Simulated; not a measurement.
# Quasiparticle gap of As (honeycomb bilayer), part 2 of 2

How far does one-shot GW move the PBE gap of As (honeycomb bilayer)?

PBE, then G0W0 on it, plane waves, PAW. Known limits of the many-body steps: finite bands, screening cutoff and k mesh; no spin-orbit coupling in G0W0.

So far. Step 3 (Bands along the symmetry lines): Over mesh and path the gap is 0.390 eV, from k = (0.067, 0.067, 0.000) to k = (0.350, 0.000, 0.000). The least direct gap found is 1.194 eV, at k = Γ.

In doubt: masses and optical values from hybrid runs of this build are listed as unsure (in some of the runs), which bears on the screening that GW takes from such a start.

## 4. One-shot GW

G0W0 replaces the xc potential by a self-energy built once from the orbitals of the start. Levels are corrected in the window of bands that the input names, at points of the mesh.

This step: G0W0 on PBE, plane waves, PAW; PAW set soft_1.

input.yaml reads:

```yaml
crystal:
  lattice:
    - [3.6140216397, 0.0, 0.0]
    - [-1.8070108198, 3.1298345498, 0.0]
    - [0.0, 0.0, 34.1]
  atoms:
    - { symbol: As, position: [0.3333333333, 0.6666666667, 0.4605382357] }
    - { symbol: As, position: [0.6666666667, 0.3333333333, 0.4201710898] }
    - { symbol: As, position: [0.3333333333, 0.6666666667, 0.5798289102] }
    - { symbol: As, position: [0.0, 0.0, 0.5393127321] }
  periodic: [true, true, false]
kpoints:
  mp_grid: { grid: [6, 6, 1] }
hamiltonian:
  xc: pbe
  pseudopotentials: { kind: paw, paw: { folder: soft_1 } }
scf:
  occupations: { method: fixed }
  convergence: { dr2_threshold: 1.0e-10 }
gw:
  n_empty_bands: 568
  ecut_chi: 75.0
  qp_bands: [v2, c2]
  qp_kpoints: band_edges
  screening: { model: contour_deformation }
```

The run is started by

```bash
$ dft run input.yaml --threads 4 --pin off --max-ram 17510MiB --backend cpu --events-out ev --progress --plain --runs-dir out
```

Numbers of over 12 decimals in the logs are rounded to 6 here.

The log of the run:

```text
[...]
Crystal: 4 atoms, lattice volume = 385.715 Å³
Basis set: ecut = 420 eV, 7433 PW (Γ)
Bands: 36, of which v1, the nominal top of the filled ones, is band 30 counted from 1 (29 counted from 0)
Symmetry: 6 space group operations
[...]
k-points: 7 of 36 (time reversal used)
[...]
SCF iter  14: F=-19424.468667 eV  HF=-19424.468667 eV  |F-HF|=1.09e-11  |Δ(HF+E_count)|=  4.73e-11  Δρ=3.34e-8  dr2=3.46e-11  ethr=1.00e-12  ⟨swp⟩=1.6  Hψ=587  notcnv=0
SCF 1 converged in 14 iterations: F = -19424.468667 eV  dr2 = 3.46e-11
[...]
G₀W₀ screening: q 1/7
[... further progress lines ...]
SCF converged after 14 iterations
Free energy (F): -19424.468667 eV
[...]
Internal energy: -19424.468667 eV  (E = F + TS)
E sigma→0 (E₀):  -19424.468667 eV
Fermi energy:    -4.734267 eV
[...]
--- Band table (eV; the first three rows and the last of 7) ---
  k-point 0: bands = [... 26 lower, -5.5657, -5.3575, -5.3575, -4.7912, -3.5974, -2.4814, -2.1147, -2.1147, ... 2 higher]
  k-point 1: bands = [... 26 lower, -6.3015, -6.2579, -5.9786, -4.7343, -3.1808, -2.8471, -1.5878 (-1.5878°), -1.2454 (-1.2454°), ... 2 higher]
  k-point 2: bands = [... 26 lower, -7.1474, -6.8303, -6.4706, -5.9409, -4.1155, -3.0224, -1.6309, -1.4100, ... 2 higher]
  k-point 6: bands = [... 26 lower, -8.1280, -7.5696, -7.3507, -6.7661, -3.6002, -3.2234, -1.4323, -0.5178, ... 2 higher]
  ° read free of the cell's end (the report's vacuum.weakly_bound_levels)
--- G₀W₀: contour deformation, 7 samples at zero and on the imaginary axis and 2 off it, 36 q-points, 568 empty bands' worth ---
  eigenvalues of the whole cell's RPA ε∞ on this k-mesh (on a slab, of 1 + 4πα/V) = 1.2226, 5.4533, 5.4533; static W/v taken at q = 0 is 0.376049
  gw.qp_kpoints: band_edges: 5 of 7 stored k-points solved, in 1 pass; an edge of the gap read off the rows below is read off those points alone
    valence top: of the k-points left out ik 4 came nearest to being solved in a further pass, in band 30 (counted from 1, as in the quasiparticle table): it holds the edge there only if its correction is more favourable than any solved in that band by at least 0.618 eV; those differ by 0.119 eV
    conduction bottom: of the k-points left out ik 5 came nearest to being solved in a further pass, in band 31 (counted from 1, as in the quasiparticle table): it holds the edge there only if its correction is more favourable than any solved in that band by at least 1.071 eV; those differ by 0.268 eV
    ik  band        ε_KS         Σx   Σc(E_QP)       V_xc       Z   E_QP_lin       E_QP  E_QP is
     0    29     -5.3575   -16.3153     0.9913   -14.9614  0.7369    -5.7246    -5.7201  root
     0    30     -4.7912   -13.7074     0.3883   -13.0147  0.7345    -5.0977    -5.0955  root
     0    31     -3.5974   -10.4591    -3.4081   -14.3243  0.7462    -3.1340    -3.1403  root
     0    32     -2.4814   -10.5244    -3.6268   -14.5509  0.7340    -2.0746    -2.0818  root
     1    29     -5.9786   -16.1722     1.1958   -14.5868  0.7300    -6.3719    -6.3681  root
     1    30     -4.7343   -14.8345     0.6397   -13.8628  0.7314    -5.0690    -5.0663  root
     1    31     -3.1808    -9.4921    -3.4603   -13.3031  0.7342    -2.8269    -2.8303  root
     1    32     -2.8471    -9.1753    -3.4417   -12.9354  0.7359    -2.5253    -2.5288  root
     2    29     -6.4706   -15.1005     1.4930   -13.1832  0.7049    -6.9036    -6.8950  root
     2    30     -5.9409   -15.2108     1.2774   -13.5278  0.7166    -6.3519    -6.3465  root
     2    31     -4.1155    -8.7787    -3.1418   -12.1690  0.7452    -3.8655    -3.8670  root
     2    32     -3.0224    -8.7369    -3.5334   -12.5407  0.7383    -2.7496    -2.7520  root
     3    29     -7.1476   -15.1391     1.7638   -12.9271  0.6991    -7.6036    -7.5958  root
     3    30     -6.6194   -15.1520     1.5080   -13.2207  0.7088    -7.0498    -7.0428  root
     3    31     -3.7179    -8.8743    -3.3391   -12.4809  0.7416    -3.4495    -3.4504  root
     3    32     -3.4609    -8.4148    -3.4165   -12.0654  0.7457    -3.2237    -3.2268  root
     6    29     -7.3507   -15.6160     2.0201   -13.1415  0.6878    -7.8130    -7.8051  root
     6    30     -6.7661   -15.8219     1.6953   -13.7062  0.7078    -7.1937    -7.1865  root
     6    31     -3.6002    -7.8323    -3.2814   -11.3033  0.7357    -3.4117    -3.4107  root
     6    32     -3.2234    -8.1447    -3.3963   -11.7877  0.7369    -2.9755    -2.9768  root
```

Wall time 12 min (4 threads of Arm Neoverse V1, shared host); peak memory 7 GiB; 45 min of CPU time.

Numbers from this step:

| Property | Result |
| --- | --- |
| bands summed | 598 |
| plane waves in the screening matrix | 607 |
| q-points in the mesh | 36 |
| G0W0 gap over the corrected points | 1.199 eV |
| k of the valence top | 0, 0.1667, 0 |
| k of the conduction bottom | 0, 0.3333, 0 |
| starting gap on the mesh | 0.6188 eV |
| Z at the valence top | 0.7314 |
| Z at the conduction bottom | 0.7452 |
| least direct G0W0 gap over the corrected points | 1.955 eV |

Over 5 of 7 irreducible mesh points the G0W0 gap is 1.199 eV, from k = (0.000, 0.167, 0.000) to k = (0.000, 0.333, 0.000). The PBE gap of this run on the mesh is 0.619 eV. The two states that bound the G0W0 gap lie that far apart at the start, so the correction of the gap is 1.199 − 0.619 = +0.580 eV.

Labels follow the order of the start: v1 is the top filled band, c1 the lowest empty one; levels that stay degenerate share a row, the window can cut a multiplet, doubted levels are not marked in this list, bands outside the window were not corrected, and the list may be a part of the corrected levels. Levels before and after the correction, in eV, zero at the valence-band top of each column:

|  | conduction bottom | valence top |
| --- | --- | --- |
| Kohn-Sham | 0.62 | 0.00 |
| G0W0 | 1.20 | 0.00 |

|  | level | occupation | energy (eV) |
| --- | --- | --- | --- |
| Kohn-Sham | (0 0.167 0) v2 | 2 | -1.244 |
| Kohn-Sham | (0 0.167 0) v1 | 2 | 0.000 |
| Kohn-Sham | (0 0.167 0) c1 | 0 | 1.553 |
| Kohn-Sham | (0 0.167 0) c2 | 0 | 1.887 |
| Kohn-Sham | (0 0.333 0) v2 | 2 | -1.736 |
| Kohn-Sham | (0 0.333 0) v1 | 2 | -1.207 |
| Kohn-Sham | (0 0.333 0) c1 | 0 | 0.619 |
| Kohn-Sham | (0 0.333 0) c2 | 0 | 1.712 |
| G0W0 | (0 0.167 0) v2 | 2 | -1.302 |
| G0W0 | (0 0.167 0) v1 | 2 | 0.000 |
| G0W0 | (0 0.167 0) c1 | 0 | 2.236 |
| G0W0 | (0 0.167 0) c2 | 0 | 2.537 |
| G0W0 | (0 0.333 0) v2 | 2 | -1.829 |
| G0W0 | (0 0.333 0) v1 | 2 | -1.280 |
| G0W0 | (0 0.333 0) c1 | 0 | 1.199 |
| G0W0 | (0 0.333 0) c2 | 0 | 2.314 |

The parts of the quasiparticle energy for the two states that bound the G0W0 gap, in eV on the run's own scale (QP = start + Σx + Σc − Vxc, with Σc at the quasiparticle energy):

| edge | k | band | start | Σx | Σc | Vxc | Z | QP |
| --- | --- | --- | --- | --- | --- | --- | --- | --- |
| valence top | (0.000, 0.167, 0.000) | 30 | −4.734 | −14.835 | 0.640 | −13.863 | 0.731 | −5.066 |
| conduction bottom | (0.000, 0.333, 0.000) | 31 | −4.115 | −8.779 | −3.142 | −12.169 | 0.745 | −3.867 |

## 5. Spin-orbit coupling

This run has two-component orbitals with spin-orbit coupling.

This step: DFT, PBE with spin-orbit coupling, plane waves, PAW; PAW set soft_1.

input.yaml reads:

```yaml
crystal:
  lattice:
    - [3.6140216397, 0.0, 0.0]
    - [-1.8070108198, 3.1298345498, 0.0]
    - [0.0, 0.0, 34.1]
  atoms:
    - { symbol: As, position: [0.3333333333, 0.6666666667, 0.4605382357] }
    - { symbol: As, position: [0.6666666667, 0.3333333333, 0.4201710898] }
    - { symbol: As, position: [0.3333333333, 0.6666666667, 0.5798289102] }
    - { symbol: As, position: [0.0, 0.0, 0.5393127321] }
  periodic: [true, true, false]
kpoints:
  mp_grid: { grid: [6, 6, 1] }
  band_path:
    path:
      - [0.0, 0.0, 0.0]
      - [0.5, 0.0, 0.0]
      - [0.3333333333, 0.3333333333, 0.0]
      - [0.0666666667, 0.0666666667, 0.0]
      - [0.35, 0.0, 0.0]
    npoints: 1
hamiltonian:
  xc: pbe
  pseudopotentials: { kind: paw_fr, paw: { folder: soft_1 } }
scf:
  occupations: { method: fermi_dirac, width: 0.02 }
  n_extra_bands: 10
magnetization:
  noncollinear: true
  spin_orbit: true
output:
  eigenvalues: true
  forces: true
  stress: true
```

The log of the run:

```text
[...]
non-collinear run that drives no moment, with spin-orbit: no starting moment large enough to seed its density (crystal.atoms[].spin), no starting occupations that ask for one, no magnetisation constraint and no magnetic field, so the semilocal B_xc is pinned to zero
Crystal: 4 atoms, lattice volume = 385.715 Å³
Basis set: ecut = 420 eV, 7433 PW (Γ), exchange–correlation on 50×50×480 points (8 copies of the dense FFT grid, shifted against one another)
Bands: 70, of which v1, the nominal top of the filled ones, is band 60 counted from 1 (59 counted from 0)
Symmetry: 6 space group operations + 6 with time reversal
[...]
k-points: 7 of 36 (time reversal used)
Projection manifold: j_resolved (fully-relativistic pseudo-atomic orbitals)
[...]
SCF iter   1: F=—  HF=-19425.047877 eV  |F-HF|=—  |Δ(HF+E_count)|=         —  Δρ=1.32e-2  dr2=5.42e-1  dr2_m=0.00e0 (ungated)  ethr=9.00e-4  |M|=0.00e0 ∫|m|=0.00e0 μB  |m|>n=0.0e0 m-floor=0.0e0 τ_xc=0.0e0  β_m=0.30  ⟨swp⟩=2.0  Hψ=3159  notcnv=0
[...]
spin=Noncollinear: Resta preconditioning applied to the charge; magnetization (m_x, m_y, m_z) channels mix plain (no charge-response kernel on spin).
SCF iter   2: F=—  HF=-19425.006845 eV  |F-HF|=—  |Δ(HF+E_count)|=   4.10e-2  Δρ=9.51e-3  dr2=2.78e-1  dr2_m=0.00e0 (ungated)  ethr=9.00e-4  |M|=0.00e0 ∫|m|=0.00e0 μB  |m|>n=0.0e0 m-floor=0.0e0 τ_xc=0.0e0  β_m=0.62  ⟨swp⟩=2.6  Hψ=658  notcnv=0
[...]
SCF iter  10: F=-19424.975477 eV  HF=-19424.975477 eV  |F-HF|=5.32e-9  |Δ(HF+E_count)|=   2.26e-7  Δρ=1.46e-6  dr2=1.06e-8  dr2_m=0.00e0 (ungated)  ethr=1.67e-10  |M|=0.00e0 ∫|m|=0.00e0 μB  |m|>n=0.0e0 m-floor=0.0e0 τ_xc=0.0e0  ⟨swp⟩=16.3  Hψ=2883  notcnv=0
SCF 1 converged in 10 iterations: F = -19424.975477 eV  dr2 = 1.06e-8
[...]
SCF converged after 10 iterations
Magnetization: |M| = 0.0000 μB,  M = (+0.0000, +0.0000, +0.0000) μB
Absolute magnetization: 0.0000 μB (∫|m|)
  site 0: m = (+0.0000, +0.0000, +0.0000) μB, |m| = 0.0000 μB  (R = 1.03 Å)
  site 1: m = (+0.0000, +0.0000, +0.0000) μB, |m| = 0.0000 μB  (R = 1.03 Å)
  site 2: m = (+0.0000, +0.0000, +0.0000) μB, |m| = 0.0000 μB  (R = 1.03 Å)
  site 3: m = (+0.0000, +0.0000, +0.0000) μB, |m| = 0.0000 μB  (R = 1.03 Å)
Free energy (F): -19424.975477 eV
[...]
Internal energy: -19424.975477 eV  (E = F + TS)
E sigma→0 (E₀):  -19424.975477 eV
Entropy (-TS):   -0.000000 eV (-0.000 meV/atom)
Fermi energy:    -4.421503 eV
[...]
--- Forces (eV/Å), atoms counted from 1 ---
  atom   1  As     0.00000000    -0.00000000    -0.07295389
  atom   2  As     0.00000000     0.00000000    -0.10051580
  atom   3  As     0.00000000     0.00000000     0.09609869
  atom   4  As     0.00000000    -0.00000000     0.07737857
  max |Σ_I F_I| component: 7.57e-6 eV/Å
--- 2D stress c σ (N/m, compression-positive) ---
        1.715639       0.000000       0.000000
        0.000000       1.715639       0.000000
        0.000000       0.000000       0.000000
  P = ½ c Tr σ = 1.7156 N/m
--- Band table (eV; the first three rows and the last of 7) ---
  k-point 0: bands = [... 56 lower, -5.2322, -5.2322, -4.7655, -4.7655, -3.6044, -3.6044, -2.5043, -2.5043, ... 6 higher]
  k-point 1: bands = [... 56 lower, -5.9782, -5.9772, -4.7346, -4.7244, -3.1865, -3.1860, -2.8523, -2.8490, ... 6 higher]
  k-point 2: bands = [... 56 lower, -6.4662, -6.4490, -5.9437, -5.9239, -4.1156, -4.1137, -3.0248, -3.0227, ... 6 higher]
  k-point 6: bands = [... 56 lower, -7.3881, -7.3122, -6.7681, -6.7644, -3.6044, -3.5974, -3.2335, -3.2115, ... 6 higher]
  ° read free of the cell's end (the report's vacuum.weakly_bound_levels)
```

It took 31 s on 4 threads; peak memory 2.1 GiB.

This step gave:

| Property | Result |
| --- | --- |
| gap | 0.3670 eV |
| valence top at | k = (0.067, 0.067, 0.000) |
| conduction bottom at | k = (0.350, 0.000, 0.000) |
| least direct gap | 1.161 eV |
| cell height | 34.10 Å |
| thickness between outer atoms | 5.444 Å |
| ionisation potential (top face) | 4.410 eV |
| electron affinity (top face) | 4.043 eV |

Over mesh and listed points the gap is 0.367 eV, from k = (0.067, 0.067, 0.000) to k = (0.350, 0.000, 0.000). The least direct gap found is 1.161 eV, at k = Γ. PBE+SOC against PBE: 0.367 − 0.390 = −0.023 eV, with the same mesh, set of files (read in its fully relativistic form for the spin-orbit run) and cutoff, and both edges at the same k points. The spin-orbit run sees mesh and listed points alone, so its gap is an upper bound: the coupling can move an edge off these points, the more so as this crystal has no centre of inversion, and the change over the zone, its sign included where it is small, is not known.

## 6. The runs together

Each gap is the least one over the points named; times are wall times on shared hosts, not benchmarks. A G0W0 time includes the run's own self-consistent start. Runs with listed points see these and the mesh alone, so an edge that moves elsewhere is missed. Rows marked * are further runs, not shown as steps, whose inputs differ from the G0W0 step on the same start in the columns given; solver thresholds can differ too.

| level | mesh | files, cutoff | bands summed, screening | points | gap (eV) | valence top | conduction bottom | least direct gap (eV) | time |
| --- | --- | --- | --- | --- | --- | --- | --- | --- | --- |
| PBE | 6×6×1 | soft_1 PAW, 420 eV | - | mesh and path | 0.390 | (0.067, 0.067, 0.000) | (0.350, 0.000, 0.000) | 1.194 | 7.6 s |
| PBE+SOC | 6×6×1 | soft_1 PAW, 420 eV | - | mesh and listed points | 0.367 | (0.067, 0.067, 0.000) | (0.350, 0.000, 0.000) | 1.161 | 31 s |
| G0W0@PBE* | 6×6×1 | soft_1 PAW, 420 eV | 259, 41 eV | 5 of 7 irreducible mesh points | 1.078 | (0.000, 0.167, 0.000) | (0.000, 0.333, 0.000) | 1.928 | 1.8 min |
| G0W0@PBE | 6×6×1 | soft_1 PAW, 420 eV | 598, 75 eV | 5 of 7 irreducible mesh points | 1.199 | (0.000, 0.167, 0.000) | (0.000, 0.333, 0.000) | 1.955 | 12 min |

## 7. Results

- PBE gap over mesh and path: 0.390 eV, from k = (0.067, 0.067, 0.000) to k = (0.350, 0.000, 0.000)
- G0W0@PBE gap over 5 of 7 irreducible mesh points: 1.199 eV, from k = (0.000, 0.167, 0.000) to k = (0.000, 0.333, 0.000)
- PBE+SOC gap over mesh and listed points: 0.367 eV
- GW settings: 6×6×1 mesh, 568 empty bands, screening to 75 eV, PAW set soft_1 files
- known limits: finite bands, screening cutoff and k mesh; no spin-orbit coupling in G0W0

**Reading.** Over 5 of 7 irreducible mesh points the G0W0 gap is 1.199 eV, from k = (0.000, 0.167, 0.000) to k = (0.000, 0.333, 0.000). The PBE gap of this run on the mesh is 0.619 eV. The two states that bound the G0W0 gap lie that far apart at the start, so the correction of the gap is 1.199 − 0.619 = +0.580 eV. The valence state moves by −5.066 − (−4.734) = −0.332 eV and the conduction state by −3.867 − (−4.115) = +0.248 eV, on the run's own scale; with 259 bands the edge states move by −0.019 and +0.440 eV, so the split between the edges depends on the bands and cutoff. Over mesh and path, PBE puts the valence top at k = (0.067, 0.067, 0.000) and conduction bottom at k = (0.350, 0.000, 0.000), where no G0W0 correction was computed. The G0W0 gap over the whole zone is therefore not known from this run; at its settings it can only be equal to or under the 1.199 eV found, and no correction is carried over from another point. For the start itself the gap is 0.390 eV over mesh and path and 0.619 eV on the mesh of the G0W0 run. From 259 bands and 41 eV to 598 bands and 75 eV the gap moves by 1.199 − 1.078 = +0.121 eV; bands and screening cutoff rise together, so their parts are not told apart. Two runs can't test a law of convergence, so the limit is not known. G0W0 on other starts in this series, not shown as steps and not all at these settings: 1.385 eV on HSE06 (6×6×1, soft_1 PAW, 294 bands, 45 eV). PBE+SOC against PBE: 0.367 − 0.390 = −0.023 eV, with the same mesh, set of files (read in its fully relativistic form for the spin-orbit run) and cutoff, and both edges at the same k points. The spin-orbit run sees mesh and listed points alone, so its gap is an upper bound: the coupling can move an edge off these points, the more so as this crystal has no centre of inversion, and the change over the zone, its sign included where it is small, is not known. What spin-orbit coupling does to the G0W0 levels was not computed, so no sum with the G0W0 gap is formed. The G0W0 runs are scalar-relativistic. No pair of G0W0 runs that differ in the mesh alone is shown (6×6×1 is a supercell whose nearest images lie 22 Å apart), so the error from the mesh is not known here. G0W0 is shown with one set of atomic data (soft_1 PAW), so the error from the files is not known here.

[Paths, hosts, dates, memory and timing lines, banners, echoed tables and standing remarks are left out of the program output.]

[Logs are printed without paths, hosts, clocks, repeated set-up lines and the standing remarks that a program may print on its own settings, such as how far it seeks lower states.]

[Runs of the session that timed out or met a known fault of the program may be left out.]

[Cells called generated may have been cut or substituted from an entry of the Crystallography Open Database or the Materials Project.]

[Hosts, paths, dates, database ids (printed as entryN), source tags and the programs' standing remarks are cut or masked in the printed files.]
